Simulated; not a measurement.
# SiC (P6_3mc): modes against biaxial strain in the (0001) plane, that of a and b

Wanted: the shifts of the zone-centre modes of SiC (P6_3mc) with strain.

Method: DFT LDA, scalar-relativistic, plane waves, PAW; PAW set soft_1.

Most raw output is cut from this account.

### Step 1. The starting structure

Symmetry: P6_3mc, No. 186, hexagonal system. Conventional cell: a = 3.076 Å, b = 3.076 Å, c = 10.071 Å, α = 90.00°, β = 90.00°, γ = 120.00°. Nearest to C lie 4 Si at 1.88 to 1.89 Å. Nearest to Si lie 4 C at 1.88 to 1.89 Å. Nearest to Si lie 4 C at 1.88 to 1.89 Å. Farther neighbours are not listed.

### Step 2. Relaxation

Harmonic phonons are second derivatives at a point where the forces vanish, and they are wanted at zero stress, so atoms and cell are relaxed first.

The input, input.yaml:

```yaml
crystal:
  lattice:
    - [3.0756941497, 0.0, 0.0]
    - [-1.5378470748, 2.6636292679, 0.0]
    - [0.0, 0.0, 10.07064648]
  atoms:
    - { symbol: C, position: [0.66666667, 0.33333333, 0.74980259] }
    - { symbol: C, position: [0.33333333, 0.66666667, 0.24980259] }
    - { symbol: C, position: [0.0, 0.0, 0.50046005] }
    - { symbol: C, position: [0.0, 0.0, 0.00046005] }
    - { symbol: Si, position: [0.66666667, 0.33333333, 0.93784198] }
    - { symbol: Si, position: [0.33333333, 0.66666667, 0.43784198] }
    - { symbol: Si, position: [0.0, 0.0, 0.68789438] }
    - { symbol: Si, position: [0.0, 0.0, 0.18789438] }
kpoints:
  mp_grid: { grid: [9, 9, 4] }
hamiltonian:
  xc: lda
  pseudopotentials: { kind: paw, paw: { folder: soft_1 }, xc_functional: pbe }
scf:
  occupations: { method: gaussian, width: 0.02 }
output:
  forces: true
  stress: true
  eigenvalues: true
relax:
  adjacent_minimum: "off"
  f_tol: 0.005
  max_steps: 80
  cell: { stress_tol: 0.05 }
```

Started as:

```sh
> dft run input.yaml --threads 8 --pin off --max-ram 16384MiB --backend cpu --events-out ev --progress --plain --runs-dir out
```

The job ended after 9.7 s (8 threads of Arm Neoverse N1, shared host; peak memory 0.42 GiB).

Relaxation path:

| step | energy less that of the first step (eV) | largest force component (eV/Å) | pressure (GPa) | volume (Å³) |
| --- | --- | --- | --- | --- |
| 1 | 0.0000 | 0.0039 | -3.80 | 82.50 |
| 2 | -0.0140 | 0.0007 | -1.77 | 81.75 |
| 3 | -0.0184 | 0.0012 | 0.04 | 81.11 |
| 4 | -0.0183 | 0.0004 | 0.00 | 81.12 |
| 5* | -0.0166 | 0.0004 | -0.03 | 81.12 |

Relaxation steps marked * repeat the geometry before them on a plane-wave basis chosen anew for their cell, so energy and pressure can jump there.

The run keeps the 12 symmetry operations that it works with, so distortions that break them were not tested.

| conventional cell, symmetrised | before | after | change |
| --- | --- | --- | --- |
| a (Å) | 3.076 | 3.059 | -0.6 % |
| b (Å) | 3.076 | 3.059 | -0.6 % |
| c (Å) | 10.071 | 10.012 | -0.6 % |
| volume (Å³/atom) | 10.31 | 10.14 | -1.7 % |

Numbers from this step:

| Quantity | Value |
| --- | --- |
| pressure | -0.03460 GPa |
| gap on the k-mesh | 2.297 eV |
| volume per atom | 10.14 Å³ |

In this step the volume went from 10.31 to 10.14 Å³/atom.

### Step 3. Tight relaxation

Phonons need small forces and stress, so the relaxation is finished with tight tolerances on 9×9×4 k points.

The input, input.yaml:

```yaml
crystal:
  lattice:
    - [3.0586963498, 0.0, 0.0]
    - [-1.5293481749, 2.6489087414, 0.0]
    - [0.0, 0.0, 10.0124291321]
  atoms:
    - { symbol: C, position: [0.6666666667, 0.3333333333, 0.7498056699] }
    - { symbol: C, position: [0.3333333333, 0.6666666667, 0.2498056699] }
    - { symbol: C, position: [0.0, 0.0, 0.5004458534] }
    - { symbol: C, position: [0.0, 0.0, 0.0004458534] }
    - { symbol: Si, position: [0.6666666667, 0.3333333333, 0.9378447734] }
    - { symbol: Si, position: [0.3333333333, 0.6666666667, 0.4378447734] }
    - { symbol: Si, position: [0.0, 0.0, 0.6879027033] }
    - { symbol: Si, position: [0.0, 0.0, 0.1879027033] }
kpoints:
  mp_grid: { grid: [9, 9, 4] }
hamiltonian:
  xc: lda
  pseudopotentials: { kind: paw, paw: { folder: soft_1 }, xc_functional: pbe }
scf:
  occupations: { method: fixed }
output:
  forces: true
  stress: true
  eigenvalues: true
  write_density: true
  write_potential: true
  elf: true
  volumetric_format: npy
relax:
  adjacent_minimum: "off"
  f_tol: 0.001
  max_steps: 60
  cell: { stress_tol: 0.01 }
```

It took 7.9 s on 8 threads; peak memory 0.41 GiB.

Little changed from the start: no atom moved by 0.005 Å and no cell edge by 0.1 %.

This step gave:

```yaml
pressure: 2.11e-4 GPa
```

Valence density in the ac plane at fractional y = 0.000, with atoms of C and Si within 0.2 Å of it. It is the smooth field of the valence electrons, not physical close to the nuclei.

Ten even steps from '0' (0.1 e/Å³) to '9' (1.7 e/Å³), each cell a mean:
```
9986432111234689
4433211111112334
0000000000000000
0000000000000000
0000011111110000
0111122222221111
0012222222222210
0001111111111100
2111100000001111
4432100000001234
8864210000012468
9996421101124699
9986422111224689
4433211111112334
0000000000000000
0000000000000000
0000011111110000
0111122222221111
0012222222222210
0001111111111100
2111100000001111
4432100000001234
9864210000012468
9996421101124699
```
Columns run along a (3.1 Å), rows up along c (10.0 Å). Atoms in or near the plane, at fractional coordinates: C at (0.00, 0.50), C at (0.00, 0.00), Si at (0.00, 0.69), Si at (0.00, 0.19).

Electrostatic potential energy in the ac plane at fractional y = 0.000, with atoms of C and Si within 0.2 Å of it. With pseudopotentials it is smooth inside the atoms' cores, unlike the true potential.

Ten even steps from '_' (-38 eV) to '@' (12 eV), each cell a mean:
```
____::**%%%%%%######%%%%%%**::__
####%%@@@@%%%%######%%%%@@@@%%##
@@@@@@@@@@@@%%%%%%%%%%@@@@@@@@@@
@@@@@@@@@@@@@@@@@@@@@@@@@@@@@@@@
%%%%@@@@@@@@@@@@@@@@@@@@@@@@@@%%
====++##%%@@@@@@@@@@@@@@%%##++==
++==::--**%%@@@@@@@@@@%%**--::==
%%**--::==%%@@@@@@@@@@%%==::--**
::::--==##%%@@@@@@@@@@%%##==--::
**####%%@@@@@@@@@@@@@@@@@@%%####
----++%%@@@@@@@@@@@@@@@@@@%%++--
______==%%@@@@@@@@@@@@@@%%==____
____::**%%%%%%####%%%%%%%%**::__
####%%@@@@%%%%######%%%%@@@@%%##
@@@@@@@@@@@@%%%%%%%%%%@@@@@@@@@@
@@@@@@@@@@@@@@@@@@@@@@@@@@@@@@@@
%%%%@@@@@@@@@@@@@@@@@@@@@@@@@@%%
====++##%%@@@@@@@@@@@@@@%%##++==
++==::--**%%@@@@@@@@@@%%**--::==
%%**--::++%%@@@@@@@@@@%%++::--**
------==##%%@@@@@@@@@@%%##==----
**####%%@@@@@@@@@@@@@@@@@@%%####
----++%%@@@@@@@@@@@@@@@@@@%%++--
______==%%@@@@@@@@@@@@@@%%==____
```
Columns run along a (3.1 Å; values clipped at the 3rd and 97th percentile), rows up along c (10.0 Å). Atoms in or near the plane, at fractional coordinates: C at (0.00, 0.50), C at (0.00, 0.00), Si at (0.00, 0.69), Si at (0.00, 0.19).

ELF in the ac plane at fractional y = 0.000, with atoms of C and Si within 0.2 Å of it. It is the smooth field of the valence electrons, not physical close to the nuclei.

Values, 24 rows by 16 columns, each cell a mean:
```
0.24 0.37 0.65 0.82 0.85 0.83 0.71 0.49 0.37 0.49 0.71 0.83 0.85 0.82 0.65 0.37
0.63 0.66 0.71 0.74 0.74 0.69 0.56 0.38 0.30 0.38 0.56 0.69 0.74 0.74 0.71 0.66
0.33 0.33 0.33 0.34 0.34 0.33 0.32 0.30 0.29 0.30 0.32 0.33 0.34 0.34 0.33 0.33
0.07 0.08 0.09 0.12 0.17 0.25 0.34 0.42 0.45 0.42 0.34 0.25 0.17 0.12 0.09 0.08
0.15 0.17 0.23 0.30 0.38 0.45 0.51 0.54 0.55 0.54 0.51 0.45 0.38 0.30 0.23 0.17
0.20 0.26 0.41 0.59 0.68 0.70 0.69 0.66 0.64 0.66 0.69 0.70 0.68 0.59 0.41 0.26
0.25 0.25 0.36 0.60 0.77 0.81 0.78 0.72 0.70 0.72 0.78 0.81 0.77 0.60 0.36 0.25
0.39 0.30 0.24 0.36 0.56 0.66 0.65 0.60 0.57 0.60 0.65 0.66 0.56 0.36 0.24 0.30
0.59 0.56 0.49 0.43 0.39 0.33 0.27 0.22 0.21 0.22 0.27 0.33 0.39 0.43 0.49 0.56
0.92 0.90 0.86 0.75 0.56 0.34 0.17 0.09 0.07 0.09 0.17 0.34 0.56 0.75 0.86 0.90
0.70 0.73 0.76 0.76 0.68 0.54 0.34 0.18 0.13 0.18 0.34 0.54 0.68 0.76 0.76 0.73
0.07 0.16 0.49 0.73 0.78 0.74 0.59 0.39 0.29 0.39 0.59 0.74 0.78 0.73 0.49 0.16
0.25 0.37 0.64 0.81 0.85 0.83 0.70 0.48 0.37 0.48 0.70 0.83 0.85 0.81 0.64 0.37
0.62 0.65 0.71 0.74 0.74 0.69 0.56 0.38 0.30 0.38 0.56 0.69 0.74 0.74 0.71 0.65
0.32 0.33 0.33 0.34 0.34 0.33 0.32 0.30 0.29 0.30 0.32 0.33 0.34 0.34 0.33 0.33
0.07 0.07 0.09 0.11 0.16 0.24 0.34 0.42 0.45 0.42 0.34 0.24 0.16 0.11 0.09 0.07
0.15 0.17 0.23 0.30 0.38 0.46 0.51 0.54 0.55 0.54 0.51 0.46 0.38 0.30 0.23 0.17
0.21 0.26 0.42 0.59 0.68 0.71 0.69 0.66 0.64 0.66 0.69 0.71 0.69 0.59 0.41 0.26
0.25 0.25 0.35 0.59 0.77 0.81 0.78 0.72 0.70 0.72 0.77 0.81 0.77 0.59 0.35 0.25
0.39 0.30 0.24 0.37 0.56 0.65 0.64 0.59 0.56 0.59 0.64 0.65 0.56 0.37 0.24 0.30
0.59 0.56 0.49 0.43 0.39 0.35 0.28 0.23 0.22 0.23 0.28 0.35 0.39 0.43 0.49 0.56
0.91 0.90 0.85 0.74 0.56 0.34 0.17 0.09 0.07 0.09 0.17 0.34 0.56 0.74 0.85 0.90
0.72 0.74 0.77 0.76 0.68 0.54 0.34 0.18 0.13 0.18 0.34 0.54 0.68 0.76 0.77 0.74
0.06 0.14 0.47 0.73 0.78 0.74 0.59 0.39 0.29 0.39 0.59 0.74 0.78 0.73 0.47 0.14
```
Columns run along a (3.1 Å), rows up along c (10.0 Å). Atoms in or near the plane, at fractional coordinates: C at (0.00, 0.50), C at (0.00, 0.00), Si at (0.00, 0.69), Si at (0.00, 0.19).

The largest force component left is 0.18 meV/Å and the pressure is 0.000 GPa, within the tolerances set. The cell now holds 10.14 Å³/atom.

### Step 4. Modes at rest

The modes at rest are the reference of the series, and the response to a field gives the dielectric tensor and the Born charges.

The input, input.yaml:

```yaml
crystal:
  lattice:
    - [3.058502785, 0.0, 0.0]
    - [-1.5292513925, 2.6487411094, 0.0]
    - [0.0, 0.0, 10.0121891116]
  atoms:
    - { symbol: C, position: [0.6666666667, 0.3333333333, 0.7498074219] }
    - { symbol: C, position: [0.3333333333, 0.6666666667, 0.2498074219] }
    - { symbol: C, position: [0.0, 0.0, 0.5004480133] }
    - { symbol: C, position: [0.0, 0.0, 0.0004480133] }
    - { symbol: Si, position: [0.6666666667, 0.3333333333, 0.9378423055] }
    - { symbol: Si, position: [0.3333333333, 0.6666666667, 0.4378423055] }
    - { symbol: Si, position: [0.0, 0.0, 0.6879012593] }
    - { symbol: Si, position: [0.0, 0.0, 0.1879012593] }
kpoints:
  mp_grid: { grid: [9, 9, 4] }
hamiltonian:
  xc: lda
  pseudopotentials: { kind: paw, paw: { folder: soft_1 }, xc_functional: pbe }
scf:
  occupations: { method: fixed }
output:
  eigenvalues: true
phonons:
  method: dfpt
  dielectric: true
  rigid_motions: translations
```

It took 66 s on 8 threads; peak memory 1 GiB; 8 min of CPU time.

This step gave:

| Quantity | Value |
| --- | --- |
| sum-rule residual before enforcement | 1.45e-4 eV/Å² |
| miss of the charge sum rule | 0.009572 e |
| estimated error of the dielectric tensor | 0.02628 |
| estimated error of the Born charges | 0.01639 e |
| point group | 6mm |
| highest optical mode at the zone centre (no LO-TO term) | 923.5 cm⁻¹ |
| lowest optical zone-centre mode | 191.5 cm⁻¹ |
| mean high-frequency dielectric constant | 7.055 |
| largest Born charge (third of the trace) | 2.792 e |
| mean static dielectric constant | 10.50 |
| top of the zone-centre spectrum with the field | 971.9 cm⁻¹ |

Without the LO-TO term. Patterns of degenerate modes are one choice out of their space. The modes at Γ (shares of kinetic energy by element, %):

| mode | frequency (cm⁻¹) | symmetry | C % | Si % |
| --- | --- | --- | --- | --- |
| 1 | 0.0 | acoustic | 30 | 70 |
| 2 | 0.0 | acoustic | 30 | 70 |
| 3 | 0.0 | acoustic | 30 | 70 |
| 4 | 191.5 | E2 | 28 | 72 |
| 5 | 191.5 | E2 | 28 | 72 |
| 6 | 199.4 | E2 | 27 | 73 |
| 7 | 199.4 | E2 | 27 | 73 |
| 8 | 258.6 | E1 | 26 | 74 |
| 9 | 258.6 | E1 | 26 | 74 |
| 10 | 400.1 | B1 | 24 | 76 |
| 11 | 408.2 | B1 | 24 | 76 |
| 12 | 607.6 | A1 | 0 | 100 |
| 13 | 772.8 | E1 | 74 | 26 |
| 14 | 772.8 | E1 | 74 | 26 |
| 15 | 780.9 | E2 | 72 | 28 |
| 16 | 780.9 | E2 | 72 | 28 |
| 17 | 784.4 | A1 | 70 | 30 |
| 18 | 788.8 | E2 | 73 | 27 |
| 19 | 788.8 | E2 | 73 | 27 |
| 20 | 799.9 | E1 | 70 | 30 |
| 21 | 799.9 | E1 | 70 | 30 |
| 22 | 840.2 | A1 | 100 | 0 |
| 23 | 914.4 | B1 | 76 | 24 |
| 24 | 923.5 | B1 | 76 | 24 |

Displacements in mode 4 (191.5 cm⁻¹), the largest set to 1:
```
C1  -0.01 -0.30  0.00
C2   0.01  0.30  0.00
C3  -0.04 -0.99  0.00
C4   0.04  0.99  0.00
Si5  0.04  1.00  0.00
Si6 -0.04 -1.00  0.00
Si7 -0.02 -0.44  0.00
Si8  0.02  0.44  0.00
```

Displacements in mode 7 (199.4 cm⁻¹), the largest set to 1:
```
C1  -0.99  0.90  0.00
C2   0.99 -0.90  0.00
C3   0.29 -0.26  0.00
C4  -0.29  0.26  0.00
Si5 -0.44  0.40  0.00
Si6  0.44 -0.40  0.00
Si7 -1.00  0.91  0.00
Si8  1.00 -0.91  0.00
```

Optical modes at the zone centre, without and with the macroscopic field of the longitudinal modes; each column is sorted by frequency, so a row need not hold one and the same mode. Modes with and without the field, by row:

| rank among optical modes | no field (cm⁻¹) | q along (1, 0, 0) (cm⁻¹) | q along (0, 0, 1) (cm⁻¹) |
| --- | --- | --- | --- |
| 1 | 191.5 | 191.5 | 191.5 |
| 2 | 191.5 | 191.5 | 191.5 |
| 3 | 199.4 | 199.4 | 199.4 |
| 4 | 199.4 | 199.4 | 199.4 |
| 5 | 258.6 | 258.6 | 258.6 |
| 6 | 258.6 | 258.6 | 258.6 |
| 7 | 400.1 | 400.1 | 400.1 |
| 8 | 408.2 | 408.2 | 408.2 |
| 9 | 607.6 | 607.6 | 607.8 |
| 10 | 772.8 | 772.8 | 772.8 |
| 11 | 772.8 | 772.8 | 772.8 |
| 12 | 780.9 | 780.9 | 780.9 |
| 13 | 780.9 | 780.9 | 780.9 |
| 14 | 784.4 | 784.4 | 788.8 |
| 15 | 788.8 | 788.8 | 788.8 |
| 16 | 788.8 | 788.8 | 799.9 |
| 17 | 799.9 | 799.9 | 799.9 |
| 18 | 799.9 | 840.2 | 839.9 |
| 19 | 840.2 | 914.4 | 914.4 |
| 20 | 914.4 | 923.5 | 923.5 |
| 21 | 923.5 | 971.9 | 963.7 |

Born charge (rows field, columns displacement) (e), principal values of the symmetric part by kind of site:

| atom | atoms with these values | low | middle | high | mean |
| --- | --- | --- | --- | --- | --- |
| C1 | 2 | -2.77 | -2.73 | -2.73 | -2.74 |
| C3 | 2 | -2.84 | -2.69 | -2.69 | -2.74 |
| Si5 | 2 | 2.67 | 2.71 | 2.71 | 2.69 |
| Si7 | 2 | 2.71 | 2.71 | 2.95 | 2.79 |

In full for C3:

```
-2.69  0.00  0.00
 0.00 -2.69  0.00
 0.00  0.00 -2.84
```

High-frequency dielectric tensor:

```
6.95 0.00 0.00
0.00 6.95 0.00
0.00 0.00 7.26
```

Static dielectric tensor (ions relaxed, fixed cell):

```
10.27  0.00  0.00
 0.00 10.27  0.00
 0.00  0.00 10.95
```

Transverse modes. Lines of the infrared spectrum (strongest = 100):

| position (cm⁻¹) | label | relative intensity |
| --- | --- | --- |
| 192 | E2 | 0.0 |
| 199 | E2 | 0.0 |
| 259 | E1 | 0.0 |
| 400 | B1 | 0.0 |
| 408 | B1 | 0.0 |
| 608 | A1 | 0.1 |
| 773 | E1 | 0.1 |
| 781 | E2 | 0.0 |
| 784 | A1 | 53 |
| 789 | E2 | 0.0 |
| 800 | E1 | 100 |
| 840 | A1 | 0.2 |
| 914 | B1 | 0.0 |
| 924 | B1 | 0.0 |

Before it was imposed, the acoustic sum rule was missed by 1.4e-4 eV/Å² and the charge sum rule by 0.0096 e. Small misses are needed for a sound result but don't prove that mesh and cutoff are converged. The lowest optical mode is real, 192 cm⁻¹.

### Step 5. A member of the series: biaxial strain of +4 % in the (0001) plane, that of a and b

The cell takes a biaxial strain of +4 % in the (0001) plane, that of a and b. The strained lengths are held, while the rest of the cell and the atoms relax.

The input, input.yaml:

```yaml
crystal:
  lattice:
    - [3.1808428965, 0.0, 0.0]
    - [-1.5904214482, 2.7546907538, 0.0]
    - [0.0, 0.0, 9.9520813718]
  atoms:
    - { symbol: C, position: [0.6666666667, 0.3333333333, 0.7488732028] }
    - { symbol: C, position: [0.3333333333, 0.6666666667, 0.2488732028] }
    - { symbol: C, position: [0.0, 0.0, 0.4996872259] }
    - { symbol: C, position: [0.0, 0.0, -0.0003127741] }
    - { symbol: Si, position: [0.6666666667, 0.3333333333, 0.9386411678] }
    - { symbol: Si, position: [0.3333333333, 0.6666666667, 0.4386411678] }
    - { symbol: Si, position: [0.0, 0.0, 0.6887974036] }
    - { symbol: Si, position: [0.0, 0.0, 0.1887974036] }
kpoints:
  mp_grid: { grid: [9, 9, 4] }
hamiltonian:
  xc: lda
  pseudopotentials: { kind: paw, paw: { folder: soft_1 }, xc_functional: pbe }
scf:
  occupations: { method: fixed }
output:
  forces: true
  stress: true
  eigenvalues: true
relax:
  adjacent_minimum: "off"
  f_tol: 0.001
  max_steps: 60
  cell: { stress_tol: 0.01, fix: [a, b, gamma] }
```

Elapsed: 9.2 s, on 8 threads; peak memory 0.43 GiB.

Relaxation path:

| step | energy less that of the first step (eV) | largest force component (eV/Å) | pressure (GPa) | volume (Å³) |
| --- | --- | --- | --- | --- |
| 1 | 0.0000 | 0.0644 | -14.26 | 87.20 |
| 2 | -0.0010 | 0.0231 | -13.92 | 87.03 |
| 3 | -0.0010 | 0.0125 | -13.93 | 87.03 |
| 4 | -0.0010 | 0.0004 | -13.97 | 87.04 |
| 5* | -0.0008 | 0.0004 | -13.98 | 87.04 |

Relaxation steps marked * repeat the geometry before them on a plane-wave basis chosen anew for their cell, so energy and pressure can jump there.

The run keeps the 12 symmetry operations that it works with, so distortions that break them were not tested.

| conventional cell, symmetrised | before | after | change |
| --- | --- | --- | --- |
| a (Å) | 3.181 | 3.181 | +0.0 % |
| b (Å) | 3.181 | 3.181 | +0.0 % |
| c (Å) | 9.952 | 9.934 | -0.2 % |
| volume (Å³/atom) | 10.90 | 10.88 | -0.2 % |

Final coordinates:

```cif
data_structure
_symmetry_space_group_name_H-M 'P 1'
_symmetry_Int_Tables_number 1
_cell_length_a 3.1808
_cell_length_b 3.1808
_cell_length_c 9.9340
_cell_angle_alpha 90.000
_cell_angle_beta 90.000
_cell_angle_gamma 120.000
_cell_volume 87.04
loop_
_atom_site_label
_atom_site_type_symbol
_atom_site_fract_x
_atom_site_fract_y
_atom_site_fract_z
_atom_site_occupancy
C1 C 0.66667 0.33333 0.74862 1
C2 C 0.33333 0.66667 0.24862 1
C3 C 0.00000 0.00000 0.49950 1
C4 C 0.00000 0.00000 0.99950 1
Si5 Si 0.66667 0.33333 0.93884 1
Si6 Si 0.33333 0.66667 0.43884 1
Si7 Si 0.00000 0.00000 0.68903 1
Si8 Si 0.00000 0.00000 0.18903 1
```

This step gave:

* pressure: -13.98 GPa
* gap on the k-mesh: 1.860 eV
* volume per atom: 10.88 Å³

The largest force component left is 0.36 meV/Å.

### Step 6. Zone-centre modes of the member: biaxial strain of +4 % in the (0001) plane, that of a and b

The zone-centre modes follow for biaxial strain of +4 % in the (0001) plane, that of a and b, with the response to a field.

The input, input.yaml:

```yaml
crystal:
  lattice:
    - [3.1808428965, 0.0, 0.0]
    - [-1.5904214482, 2.7546907538, 0.0]
    - [0.0, 0.0, 9.9339608513]
  atoms:
    - { symbol: C, position: [0.6666666667, 0.3333333333, 0.748623654] }
    - { symbol: C, position: [0.3333333333, 0.6666666667, 0.248623654] }
    - { symbol: C, position: [0.0, 0.0, 0.499497239] }
    - { symbol: C, position: [0.0, 0.0, -0.000502761] }
    - { symbol: Si, position: [0.6666666667, 0.3333333333, 0.9388444721] }
    - { symbol: Si, position: [0.3333333333, 0.6666666667, 0.4388444721] }
    - { symbol: Si, position: [0.0, 0.0, 0.6890336351] }
    - { symbol: Si, position: [0.0, 0.0, 0.1890336351] }
kpoints:
  mp_grid: { grid: [9, 9, 4] }
hamiltonian:
  xc: lda
  pseudopotentials: { kind: paw, paw: { folder: soft_1 }, xc_functional: pbe }
scf:
  occupations: { method: fixed }
output:
  eigenvalues: true
phonons:
  method: dfpt
  dielectric: true
  rigid_motions: translations
```

Run time: 69 s. Hardware: 8 threads; peak memory 1.1 GiB; 8.3 min of CPU time.

This step gave:

```yaml
sum_rule_residual_before_enforcement: 2.02e-4 eV/Å²
miss_of_the_charge_sum_rule: 0.008813 e
estimated_error_of_the_dielectric_tensor: 0.02625
estimated_error_of_the_born_charges: 0.01583 e
highest_optical_mode_at_the_zone_centre_no_lo_to_term: 889.8 cm⁻¹
lowest_optical_zone_centre_mode: 191.0 cm⁻¹
mean_high_frequency_dielectric_constant: 7.269
largest_born_charge_third_of_the_trace: 2.767 e
mean_static_dielectric_constant: 10.96
top_of_the_zone_centre_spectrum_with_the_field: 929.0 cm⁻¹
```

Without the LO-TO term. Patterns of degenerate modes are one choice out of their space. Modes at Γ, with each element's share of the kinetic energy:

| mode | frequency (cm⁻¹) | symmetry | C % | Si % |
| --- | --- | --- | --- | --- |
| 1 | 0.0 | acoustic | 30 | 70 |
| 2 | 0.0 | acoustic | 30 | 70 |
| 3 | 0.0 | acoustic | 30 | 70 |
| 4 | 191.0 | E2 | 27 | 73 |
| 5 | 191.0 | E2 | 27 | 73 |
| 6 | 200.0 | E2 | 27 | 73 |
| 7 | 200.0 | E2 | 27 | 73 |
| 8 | 259.1 | E1 | 25 | 75 |
| 9 | 259.1 | E1 | 25 | 75 |
| 10 | 387.2 | B1 | 24 | 76 |
| 11 | 397.4 | B1 | 24 | 76 |
| 12 | 584.5 | A1 | 0 | 100 |
| 13 | 685.7 | E1 | 75 | 25 |
| 14 | 685.7 | E1 | 75 | 25 |
| 15 | 693.4 | E2 | 72 | 28 |
| 16 | 693.4 | E2 | 72 | 28 |
| 17 | 704.9 | E2 | 74 | 26 |
| 18 | 704.9 | E2 | 74 | 26 |
| 19 | 715.0 | E1 | 70 | 30 |
| 20 | 715.0 | E1 | 70 | 30 |
| 21 | 760.8 | A1 | 70 | 30 |
| 22 | 810.0 | A1 | 100 | 0 |
| 23 | 879.8 | B1 | 76 | 24 |
| 24 | 889.8 | B1 | 76 | 24 |

Transverse modes. Lines of the infrared spectrum (strongest = 100):

| position (cm⁻¹) | label | relative intensity |
| --- | --- | --- |
| 191 | E2 | 0.0 |
| 200 | E2 | 0.0 |
| 259 | E1 | 0.0 |
| 387 | B1 | 0.0 |
| 397 | B1 | 0.0 |
| 584 | A1 | 0.2 |
| 686 | E1 | 0.3 |
| 693 | E2 | 0.0 |
| 705 | E2 | 0.0 |
| 715 | E1 | 100 |
| 761 | A1 | 53 |
| 810 | A1 | 0.3 |
| 880 | B1 | 0.0 |
| 890 | B1 | 0.0 |

Without the LO-TO term the lowest optical mode is real, 191 cm⁻¹, and the highest lies at 889.8 cm⁻¹.

For the highest optical mode at the zone centre (no LO-TO term), step 4 gave 924 cm⁻¹; this run, with strain 4 %, gives 890 cm⁻¹ (-4 %).

(Part 1 of 2 ends here.)

[Logs are printed without paths, hosts, clocks, repeated set-up lines and the standing remarks that a program may print on its own settings, such as how far it seeks lower states.]

[Hosts, paths, dates, database ids (printed as entryN), source tags and the programs' standing remarks are cut or masked in the printed files.]
